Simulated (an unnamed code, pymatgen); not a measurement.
# From a powder pattern to the unit cell

The list is the powder pattern of one crystalline phase, taken with Mo Kα (mean) X-rays, λ = 0.71073 Å. It contains Sr, Ni, S and O. Its calculated density is 4.30 g/cm³.

Simulated with pymatgen: kinematic powder X-ray diffraction, neutral independent atoms without anomalous dispersion, Lorentz-polarisation factor of an unpolarised beam without monochromator; no thermal factor. Listed are lines of intensity 1 or more between 1° and 25°, the first 20.

```tsv
2θ (°)	d (Å)	I
4.519	9.0129	7.6
9.046	4.5064	24.1
9.905	4.1162	15.0
11.301	3.6091	3.8
11.798	3.4577	47.5
13.586	3.0043	6.3
13.764	2.9656	15.4
14.347	2.8458	100.0
14.886	2.7432	1.4
15.721	2.5985	26.5
17.111	2.3887	28.0
18.149	2.2532	4.0
18.166	2.2511	13.8
18.597	2.1993	38.9
19.355	2.1140	32.2
20.792	1.9693	26.1
20.937	1.9558	4.6
21.330	1.9202	12.8
21.402	1.9139	5.5
22.468	1.8241	1.5
```

Q: What are the crystal system, the lattice parameters and the possible space groups?

A cell with orthorhombic axes accounts for every line: 1/d² = h²/a² + k²/b² + l²/c². Least squares over the listed lines gives 1/a² = 0.055943, 1/b² = 0.003078 and 1/c² = 0.064461 Å⁻².

```
2θ (°)  1/d² obs  hkl  1/d² calc
 4.519   0.01231  020    0.01231
 9.046   0.04924  040    0.04924
 9.905   0.05902  110    0.05902
11.301   0.07677  021    0.07677
11.798   0.08364  130    0.08364
13.586   0.11079  060    0.11079
13.764   0.11370  041    0.11370
14.347   0.12348  111    0.12348
14.886   0.13288  150    0.13288
15.721   0.14811  131    0.14810
17.111   0.17525  061    0.17525
18.149   0.19698  080    0.19696
18.166   0.19734  151    0.19734
18.597   0.20674  170    0.20674
19.355   0.22377  200    0.22377
20.792   0.25785  002    0.25784
20.937   0.26142  081    0.26143
21.330   0.27121  171    0.27120
21.402   0.27302  240    0.27301
22.468   0.30054  221    0.30054
```

Cell: a = 4.2279 Å, b = 18.0259 Å, c = 3.9387 Å; volume 300.2 Å³. The axes may be named in another order, which changes the symbols below.

All indices obey h+k=2n, so the lattice is C-centred (C). Further conditions: h0l: l=2n (conditions on zones mark glide planes, those on rows screw axes). Absences alone leave Cmc2_1, C2cm and Cmcm; intensities must choose among them.

The cell's mass is ρV/1.6605 = 778 u, which 4 × SrNiSO (194.38 u each) matches.

The pattern was computed from this structure, SrNiSO, Cmcm (no. 63):

| site | atom | x | y | z |
| --- | --- | --- | --- | --- |
| 4c | Sr | 1/2 | 0.1472 | 1/4 |
| 4c | Ni | 1/2 | 0.4427 | 1/4 |
| 4c | S | 1/2 | 0.3210 | 1/4 |
| 4c | O | 0 | 0.0470 | 1/4 |

The structure is made up (other elements in a known structure type) and was relaxed with DFT (PBE) in that symmetry; it need not be stable.

Run times and hardware (SrNiSO), all on 4 threads of Arm Neoverse V1, shared host:

| program | run | level | atoms | k-mesh | cutoff | wall time |
| --- | --- | --- | --- | --- | --- | --- |
| pymatgen | X-ray powder pattern | – | – | – | – | 1.6 s |
| unnamed code | cell relaxation | PBE, spin-polarised | 8 | 7×7×6 | 420 eV | 4.2 min |

[Logs are printed without paths, hosts, clocks, repeated set-up lines and the standing remarks that a program may print on its own settings, such as how far it seeks lower states.]

[A formula made up here can match a known compound.]
